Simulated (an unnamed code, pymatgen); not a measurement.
**Powder indexing, worked**

The list is the powder pattern of one crystalline phase, taken with neutrons of λ = 1.5402 Å. It contains Y, Fe and Ti.

Simulated with pymatgen: kinematic powder neutron diffraction, constant wavelength, bound coherent scattering lengths of natural elements, Lorentz factor 1/(sin² θ cos θ), nuclear scattering alone; isotropic B of 1.11 Å² (Y), 1.37 Å² (Fe) and 1.67 Å² (Ti). In this Laue class inequivalent planes fall at the same angle; a line is named by one strong member, which may differ between radiations. Listed are lines of intensity 1 or more between 10° and 70°.

```tsv
2θ (°)	I
20.764	5.2
21.956	27.1
24.374	24.3
35.495	56.8
40.150	100.0
40.818	30.4
42.128	15.0
42.253	30.9
44.774	8.7
49.948	2.9
53.582	1.6
55.183	11.6
55.285	9.0
57.370	9.2
61.784	37.1
65.454	12.0
66.405	12.2
67.818	33.8
69.680	11.1
```

**Task.** Index the lines, give the cell and say what the absences tell of the space group.

The lines index on hexagonal axes, where 1/d² = 4(h² + hk + k²)/(3a²) + l²/c². Least squares over the listed lines gives 4/(3a²) = 0.047968 and 1/c² = 0.006794 Å⁻².

```
2θ (°)  1/d² obs  hkl  1/d² calc
20.764   0.05476  101    0.05476
21.956   0.06115  003    0.06115
24.374   0.07514  012    0.07514
35.495   0.15668  104    0.15667
40.150   0.19867  021    0.19867
40.818   0.20505  113    0.20505
42.128   0.21781  015    0.21782
42.253   0.21905  202    0.21905
44.774   0.24459  006    0.24459
49.948   0.30058  024    0.30058
53.582   0.34257  211    0.34257
55.183   0.36172  205    0.36172
55.285   0.36296  122    0.36295
57.370   0.38849  116    0.38849
61.784   0.44448  214    0.44448
65.454   0.49285  303    0.49286
66.405   0.50563  125    0.50563
67.818   0.52478  027    0.52478
69.680   0.55032  009    0.55032
```

Cell: a = 5.2722 Å, c = 12.1321 Å; volume 292.0 Å³.

All indices obey -h+k+l=3n, so the lattice is rhombohedrally centred (R). The space group sets no further condition on zones or rows. Absences alone leave R3, R-3, R32, R3m and R-3m; intensities must choose among them.

The lines alone don't give the cell's content. In the model, 3 formula units of Y2TiFe3 fill the cell, 16.2 Å³ a site, density 6.71 g/cm³.

The structure behind the pattern is Y2TiFe3 in R-3m (no. 166):

| site | atom | x | y | z |
| --- | --- | --- | --- | --- |
| 6c | Y | 1/3 | 2/3 | 0.0424 |
| 9d | Fe | 1/3 | 1/6 | 1/6 |
| 3a | Ti | 0 | 0 | 0 |

The structure is made up (other elements in a known structure type) and was relaxed with DFT (PBEsol) in that symmetry; it need not be stable.

Wall times of the underlying runs (Y2TiFe3), all on 4 threads of AMD EPYC 9R45 (Zen 5), shared host:

| program | run | level | atoms | k-mesh | cutoff | wall time |
| --- | --- | --- | --- | --- | --- | --- |
| pymatgen | neutron powder pattern | – | – | – | – | 0.92 s |
| unnamed code | cell relaxation | PBEsol, spin-polarised | 6 | 6×6×6 | 420 eV | 17 s |

[Logs are printed without paths, hosts, clocks, repeated set-up lines and the standing remarks that a program may print on its own settings, such as how far it seeks lower states.]

[A formula made up here can match a known compound.]
